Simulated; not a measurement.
# A low-energy model for Tl2ReCl6 (started from the K2PtCl6 type) (Fm-3m): bands, U and J

Aim: U, U′ and J for the Re t2g shell of Tl2ReCl6 (started from the K2PtCl6 type) (Fm-3m).

Calculated with an electronic-structure code; non-magnetic PBEsol, then constrained RPA, plane waves, PAW.

The structure was built from a prototype and need not be the compound's stable phase.

## (1) The structure

It takes space group Fm-3m (No. 225, cubic). Conventional cell: a = 9.612 Å, b = 9.612 Å, c = 9.612 Å, α = 90.00°, β = 90.00°, γ = 90.00°. Tl has 12 Cl at 3.40 Å nearest. Nearest to Re lie 6 Cl at 2.32 Å. Nearest to Cl lie 1 Re at 2.32 Å. Farther neighbours and most contacts between anions are not listed.

The structure was relaxed with PBEsol. The structure type comes from a generator and need not be one that this composition takes. The structure was generated from a model, not taken from a measurement. The runs that relaxed it are not among those shown. The program's search for lower electronic states was switched off, so nothing shows that the state found is the lowest. Spin-orbit coupling is left out unless a step names it. The default PAW set here is soft_2. Its files were made with PBE.

## (2) PBEsol bands and orbital weights

This step: DFT, PBEsol, plane waves, PAW.

The input, input.yaml:

```yaml
crystal:
  lattice:
    - [4.80582603, 0.0, 4.80582603]
    - [4.80582603, 4.80582603, 0.0]
    - [0.0, 4.80582603, 4.80582603]
  atoms:
    - { symbol: Tl, position: [0.25, 0.25, 0.25] }
    - { symbol: Tl, position: [0.75, 0.75, 0.75] }
    - { symbol: Re, position: [0.0, 0.0, 0.0] }
    - { symbol: Cl, position: [0.2416794633, 0.2416794633, 0.7583205367] }
    - { symbol: Cl, position: [0.7583205367, 0.7583205367, 0.2416794633] }
    - { symbol: Cl, position: [0.2416794633, 0.7583205367, 0.2416794633] }
    - { symbol: Cl, position: [0.7583205367, 0.2416794633, 0.7583205367] }
    - { symbol: Cl, position: [0.7583205367, 0.2416794633, 0.2416794633] }
    - { symbol: Cl, position: [0.2416794633, 0.7583205367, 0.7583205367] }
kpoints:
  mp_grid: { grid: [4, 4, 4] }
  band_path:
    path:
      - [[0.0, 0.0, 0.0], [0.5, 0.0, 0.5], [0.625, 0.25, 0.625]]
      - [[0.375, 0.375, 0.75], [0.0, 0.0, 0.0], [0.5, 0.5, 0.5], [0.5, 0.25, 0.75], [0.5, 0.0, 0.5]]
    npoints: 10
hamiltonian:
  xc: pbesol
scf:
  occupations: { method: gaussian, width: 0.08 }
  n_extra_bands: 19
  max_iter: 150
  lower_state_search: "off"
output:
  eigenvalues: true
  forces: true
  stress: true
  fatbands: true
  write_density: true
  write_potential: true
  elf: true
  volumetric_format: npy
```

Run with:

```console
$ dft run input.yaml --threads 4 --pin off --max-ram 14745MiB --backend cpu --events-out ev --progress --plain --runs-dir out
```

Numbers of over 12 decimals in the logs are rounded to 6 here.

The program printed:

```text
scf.n_extra_bands = 19 over 42 filled bands (N_el = 83.0): the run solves 61 bands
Engine: dft, aarch64-unknown-linux-gnu
Pseudopotentials: kind: paw
Pseudopotential: Tl, paw, valence charge 13, recommended cutoff 420 eV (normal), Tl.paw
Pseudopotential: Re, paw, valence charge 15, recommended cutoff 420 eV (normal), Re.paw
Pseudopotential: Cl, paw, valence charge 7, recommended cutoff 420 eV (normal), Cl.paw
Functional definition: PBEsol
  exchange = pbesol_x
  correlation = pbesol_c
Crystal: 9 atoms, lattice volume = 221.990 Å³
Basis set: ecut = 420 eV, 4285 PW (Γ), exchange–correlation on 96×96×96 points (8 copies of the dense FFT grid, shifted against one another)
Bands: 61, of which v1, the nominal top of the filled ones, is band 42 counted from 1 (41 counted from 0)
Symmetry: 48 space group operations
Space group: Fm-3m (ITA 225), of the structure as read, at distance tolerance 6.1e-5 Å
k-points: 8 of 64
Non-local potential: Tl, projectors of the file, l = 0: 2, l = 1: 2, l = 2: 2, l = 3: 1
Non-local potential: Re, projectors of the file, l = 0: 3, l = 1: 2, l = 2: 2, l = 3: 1
Non-local potential: Cl, projectors of the file, l = 0: 2, l = 1: 2, l = 2: 2
PAW form: soft (Blöchl's): semilocal exchange-correlation on the pseudo side does not see the compensation charge
PAW frozen core: Tl, regenerated for the run's functional, and the local potential with it (the file was generated under x = pbe(κ = 0.804, μ = 0.219515), c = pbe(β = 0.066725))
PAW frozen core: Re, regenerated for the run's functional, and the local potential with it (the file was generated under x = pbe(κ = 0.804, μ = 0.219515), c = pbe(β = 0.066725))
PAW frozen core: Cl, regenerated for the run's functional, and the local potential with it (the file was generated under x = pbe(κ = 0.804, μ = 0.219515), c = pbe(β = 0.066725))
PAW one-centre angular grid: Tl, 590 points (default); XC on 64 Gauss nodes
PAW one-centre angular grid: Re, 590 points (default); XC on 64 Gauss nodes
PAW one-centre angular grid: Cl, 110 points (default); XC on 64 Gauss nodes
Initial density: superposition of atomic densities (neutral atoms: chi_scale 0, normalization atom), corrected by the library's trained network
Initial wavefunctions: pseudopotential atomic-orbital guess
Functional: x = pbesol(κ = 0.804, μ = 0.123457), c = pbesol(β = 0.046)
SCF iter   1: F=—  HF=-39700.272091 eV  |F-HF|=—  |Δ(HF+E_count)|=         —  Δρ=5.72e-3  dr2=1.31e-1  ethr=1.77e-3  ⟨swp⟩=5.4  Hψ=1887  notcnv=0  defer=68
preconditioner: auto → LDOS  [insulator: Δε(μ)=0.088 eV  Ē_g=13.298 eV  σ=0.080 eV  W_gap=0.55  n_scr=58 (ndim 8)  ℏωp=21.6 eV  f_vac=0.013  D(μ)=10.81/eV (n_scr^D=112)  ε∞_Penn≈3.6  β→1.0]
SCF iter   2: F=—  HF=-39700.249358 eV  |F-HF|=—  |Δ(HF+E_count)|=   2.27e-2  Δρ=3.13e-3  dr2=3.98e-2  ethr=1.58e-4  ⟨swp⟩=2.4  Hψ=805  notcnv=0  defer=78
SCF iter   3: F=—  HF=-39700.247682 eV  |F-HF|=—  |Δ(HF+E_count)|=   1.68e-3  Δρ=2.32e-3  dr2=2.35e-2  ethr=4.80e-5  ⟨swp⟩=2.6  Hψ=714  notcnv=0  defer=78
SCF iter   4: F=—  HF=-39700.245154 eV  |F-HF|=—  |Δ(HF+E_count)|=   2.53e-3  Δρ=1.42e-3  dr2=1.26e-2  ethr=2.83e-5  ⟨swp⟩=2.1  Hψ=702  notcnv=0  defer=78
SCF iter   5: F=—  HF=-39700.243680 eV  |F-HF|=—  |Δ(HF+E_count)|=   1.47e-3  Δρ=8.15e-4  dr2=3.18e-3  ethr=1.52e-5  ⟨swp⟩=2.4  Hψ=507  notcnv=0  defer=78
SCF iter   6: F=—  HF=-39700.243107 eV  |F-HF|=—  |Δ(HF+E_count)|=   5.72e-4  Δρ=2.06e-4  dr2=2.47e-4  ethr=3.83e-6  ⟨swp⟩=2.1  Hψ=597  notcnv=0  defer=78
SCF iter   7: F=—  HF=-39700.243052 eV  |F-HF|=—  |Δ(HF+E_count)|=   5.52e-5  Δρ=6.73e-5  dr2=8.37e-6  ethr=2.97e-7  ⟨swp⟩=2.0  Hψ=671  notcnv=0  defer=78
SCF iter   8: F=—  HF=-39700.242881 eV  |F-HF|=—  |Δ(HF+E_count)|=   1.71e-4  Δρ=9.61e-6  dr2=1.27e-7  ethr=1.01e-8  ⟨swp⟩=2.0  Hψ=656  notcnv=0  defer=78
SCF iter   9: F=-39700.242882 eV  HF=-39700.242882 eV  |F-HF|=3.06e-10  |Δ(HF+E_count)|=   1.79e-7  Δρ=1.70e-6  dr2=4.88e-9  ethr=1.20e-10  ⟨swp⟩=17.8  Hψ=3648  notcnv=0
SCF 1 converged in 9 iterations: F = -39700.242882 eV  dr2 = 4.88e-9
  greatest PAW one-centre occupation: 0.999 electrons in one spin orbital (limit 2), on the Re atom at site 2 (counted from 0), in its partial waves of l = 0
NSCF: frozen V_eff on 62 k-points
SCF converged after 9 iterations
Free energy (F): -39700.242882 eV
Harris-Foulkes:  -39700.242882 eV  (|F-HF|=3.06e-10)
Internal energy: -39700.206466 eV  (E = F + TS)
E sigma→0 (E₀):  -39700.224674 eV
Entropy (-TS):   -0.036416 eV (-4.046 meV/atom)
Fermi energy:    6.486304 eV
--- Per-component energies (eV) ---
  E_band       = -446.607119
  E_kinetic    = 2165.461568
  E_local      = -5406.889934  (includes V_loc(G=0)·N_el)
  E_nonlocal   = 866.665476
  E_hartree    = 1954.063766
  E_xc         = -1491.185140
  E_vxc        = -1311.494779  (∫ρ·V_xc dr)
  E_paw        = -32411.806395  (= ΣΔE_a)
  E_vpaw       = -668.476428  (= ΣTr[D̂ρ^β])
  E_aug_tail   = 0.000555  (compensation charges beyond the density's cutoff)
  E_ewald      = -5377.296746
  E_core_change = 0.780384  (= ΣΔE_core)
  E_smearing   = -0.036416  (= −TS)
  E_closure    = -0.000000  (closes the sum)
  Σ components = -39700.242882   (vs F -39700.242882, Δ=0.00e0)
--- Forces (eV/Å), atoms counted from 1 ---
  atom   1  Tl     0.00000000     0.00000000     0.00000000
  atom   2  Tl     0.00000000     0.00000000    -0.00000000
  atom   3  Re     0.00000000    -0.00000000    -0.00000000
  atom   4  Cl     0.00266017     0.00000000     0.00000000
  atom   5  Cl    -0.00266017    -0.00000000     0.00000000
  atom   6  Cl     0.00000000     0.00000000     0.00266017
  atom   7  Cl     0.00000000     0.00000000    -0.00266017
  atom   8  Cl    -0.00000000     0.00266017     0.00000000
  atom   9  Cl     0.00000000    -0.00266017    -0.00000000
  max |Σ_I F_I| component: 5.93e-18 eV/Å
--- Stress (GPa, compression-positive) ---
        0.018588       0.000000      -0.000000
        0.000000       0.018588      -0.000000
        0.000000      -0.000000       0.018588
  P = ⅓ Tr σ = 0.0186 GPa (0.186 kbar)
--- Band table (eV; the first three rows and the last of 8) ---
  k-point 0: bands = [... 38 lower, 4.3627, 4.3627, 5.9614, 5.9614, 5.9614, 10.0555, 10.0555, 11.3077, ... 15 higher]
  k-point 1: bands = [... 38 lower, 4.1503, 4.2228, 6.1996, 6.1996, 6.2260, 9.8309, 9.8309, 10.2178, ... 15 higher]
  k-point 2: bands = [... 38 lower, 4.0084, 4.1177, 6.4001, 6.4001, 6.5461, 9.1711, 9.2933, 9.6563, ... 15 higher]
  k-point 7: bands = [... 38 lower, 4.1598, 4.1598, 6.6385, 6.6385, 6.8208, 9.0887, 9.2553, 9.4646, ... 15 higher]
```

Wall time 9.5 s (4 threads of Arm Neoverse V2, shared host); peak memory 0.85 GiB; 37 s of CPU time.

This step gave:

```yaml
pressure: 0.01859 GPa
```

The electronic bands at the labelled points (eV, zero at the Fermi level):

| point | band 38 | band 39 | band 40 | band 41 | band 42 | band 43 | band 44 | band 45 |
| --- | --- | --- | --- | --- | --- | --- | --- | --- |
| Γ | -2.12 | -2.12 | -2.12 | -0.52 | -0.52 | -0.52 | 3.57 | 3.57 |
| halfway | -2.53 | -2.48 | -2.12 | -0.37 | -0.09 | -0.09 | 2.89 | 3.35 |
| X | -2.68 | -2.11 | -1.96 | -0.07 | 0.34 | 0.34 | 2.11 | 2.30 |
| halfway | -2.67 | -2.16 | -2.01 | -0.04 | 0.31 | 0.33 | 2.23 | 2.37 |
| U | -2.63 | -2.30 | -2.18 | 0.01 | 0.24 | 0.31 | 2.53 | 2.57 |
| jump to K | -2.63 | -2.30 | -2.18 | 0.01 | 0.24 | 0.31 | 2.53 | 2.57 |
| halfway | -2.46 | -2.42 | -2.30 | -0.20 | -0.16 | -0.16 | 3.20 | 3.28 |
| Γ | -2.12 | -2.12 | -2.12 | -0.52 | -0.52 | -0.52 | 3.57 | 3.57 |
| halfway | -2.34 | -2.34 | -2.26 | -0.29 | -0.29 | -0.26 | 3.34 | 3.34 |
| L | -2.58 | -2.48 | -2.37 | -0.09 | -0.09 | 0.06 | 2.68 | 2.81 |
| halfway | -2.52 | -2.50 | -2.35 | 0.01 | 0.05 | 0.20 | 2.83 | 2.86 |
| W | -2.50 | -2.33 | -2.33 | 0.15 | 0.15 | 0.33 | 2.60 | 2.77 |
| halfway | -2.60 | -2.21 | -2.06 | 0.00 | 0.29 | 0.34 | 2.33 | 2.43 |
| X | -2.68 | -2.11 | -1.96 | -0.07 | 0.34 | 0.34 | 2.11 | 2.30 |

Of the projections kept (Re 5d, Cl 3p), the largest for each band there; the rest of the weight can lie on other orbitals:

| point | band 38 | band 39 | band 40 | band 41 | band 42 | band 43 | band 44 | band 45 |
| --- | --- | --- | --- | --- | --- | --- | --- | --- |
| Γ | Cl 3p 1.00 | Cl 3p 1.00 | Cl 3p 1.00 | Re 5d 0.75 | Re 5d 0.75 | Re 5d 0.75 | Re 5d 0.51 | Re 5d 0.51 |
| X | Cl 3p 0.99 | Cl 3p 1.00 | Cl 3p 0.63 | Re 5d 0.62 | Re 5d 0.66 | Re 5d 0.66 | Re 5d 0.05 | Re 5d 0.48 |
| U | Cl 3p 0.59 | Cl 3p 0.99 | Cl 3p 0.61 | Re 5d 0.63 | Re 5d 0.67 | Re 5d 0.64 | Re 5d 0.23 | Re 5d 0.30 |
| K | Cl 3p 0.59 | Cl 3p 0.99 | Cl 3p 0.61 | Re 5d 0.63 | Re 5d 0.67 | Re 5d 0.64 | Re 5d 0.23 | Re 5d 0.30 |
| Γ | Cl 3p 1.00 | Cl 3p 1.00 | Cl 3p 1.00 | Re 5d 0.75 | Re 5d 0.75 | Re 5d 0.75 | Re 5d 0.51 | Re 5d 0.51 |
| L | Cl 3p 0.98 | Cl 3p 1.00 | Cl 3p 0.63 | Re 5d 0.70 | Re 5d 0.70 | Re 5d 0.59 | Cl 3p 0.03 | Re 5d 0.03 |

Valence density in the ac plane of the conventional cell at fractional y = 0.000, with atoms of Re and Cl within 0.2 Å of it. It is the smooth field of the valence electrons, not physical close to the nuclei.

Ten steps, logarithmic in the rise over the least value, from '_' (0.0 e/Å³) to '@' (6.7 e/Å³), each cell a mean:
```
@@@@**++**********==::__________..--++********++++%%@@
%%##++====******++--..__________..::==******++====**##
++==--::::--====--..................::--==----::--==++
**++==::..............::======--::............::--==**
****++--..________..::==******++--..________..::==****
--****--..________..--**##++****==::________..::==**++
****++--..________..--++**++****==::..________::==****
**++--::..______....::==******++--::..________..--==++
--::::......::::::::::--++++++==--::::::::::......::--
..____..::==++++==----==++**++==----==++++==--..____..
______..--********++==++%%@@%%##====********++::..____
______::==**++==****++##@@@@@@%%++++****==**++--..____
______::==**********++**@@@@@@%%++++********++--..____
______..--++****++==--++##%%##**====++******==::______
..........--====--::::--==++++==--::--====--::........
==--::..............::==++****==--..............::--==
****==::..________..--++********==::..________..--++**
++##++--..________..--****--****==::..______..::==****
++**++--..________..--++********==::________..::==****
****==::....______..::--++**++==--..________..::--++**
++==--::::::::::......::::----::......::::::::::--==++
**++==----==++++==::..____....____..--==++++==----==++
@@%%++==++********--..__________..::++********====##%%
@@@@##++****==****==::__________..--++**==****++++%%@@
```
Columns run along a (9.6 Å), rows up along c (9.6 Å), edges of the conventional cell, whose origin can differ from the input's. Atoms in or near the plane, at fractional coordinates: Re at (0.00, 0.00), Re at (0.50, 0.50), Cl at (0.24, 0.00), Cl at (0.74, 0.50), Cl at (0.26, 0.50), Cl at (0.76, 0.00), Cl at (0.00, 0.24), Cl at (0.50, 0.74), Cl at (0.00, 0.76), Cl at (0.50, 0.26).

Electrostatic potential energy in the ac plane of the conventional cell at fractional y = 0.000, with atoms of Re and Cl within 0.2 Å of it. With pseudopotentials it is smooth inside the atoms' cores, unlike the true potential.

Ten even steps from '0' (-52 eV) to '9' (11 eV), each cell a mean:
```
004762014899999999620148610
137886457999999999864578852
788999999999999999999999987
679999999999988999999999986
137999999998534799999999852
016999999996200489999999830
137999999996200489999999851
579999999998534799999999986
999999999999877899999999999
999999878998655789987899999
999996324885100378632489999
999983002673000167300169999
999984102674000168410279999
999997546887312588754689999
999999999998777899999999999
899999999999767899999999998
358999999997312599999999974
026999999996100489999999840
026999999997311589999999840
358999999999756899999999974
789999999999999999999999987
568998789999999999987899875
016874236999999999842368730
003761003899999999610047610
```
Columns run along a (9.6 Å; values clipped at the 3rd and 97th percentile), rows up along c (9.6 Å), edges of the conventional cell, whose origin can differ from the input's. Atoms in or near the plane, at fractional coordinates: Re at (0.00, 0.00), Re at (0.50, 0.50), Cl at (0.24, 0.00), Cl at (0.74, 0.50), Cl at (0.26, 0.50), Cl at (0.76, 0.00), Cl at (0.00, 0.24), Cl at (0.50, 0.74), Cl at (0.00, 0.76), Cl at (0.50, 0.26).

(Part 1 of 2 ends here.)

[Paths, hosts, dates, memory and timing lines, banners, echoed tables and standing remarks are left out of the program output.]

[Logs are printed without paths, hosts, clocks, repeated set-up lines and the standing remarks that a program may print on its own settings, such as how far it seeks lower states.]

[Runs of the session that timed out or met a known fault of the program may be left out.]

[Hosts, paths, dates, database ids (printed as entryN), source tags and the programs' standing remarks are cut or masked in the printed files.]
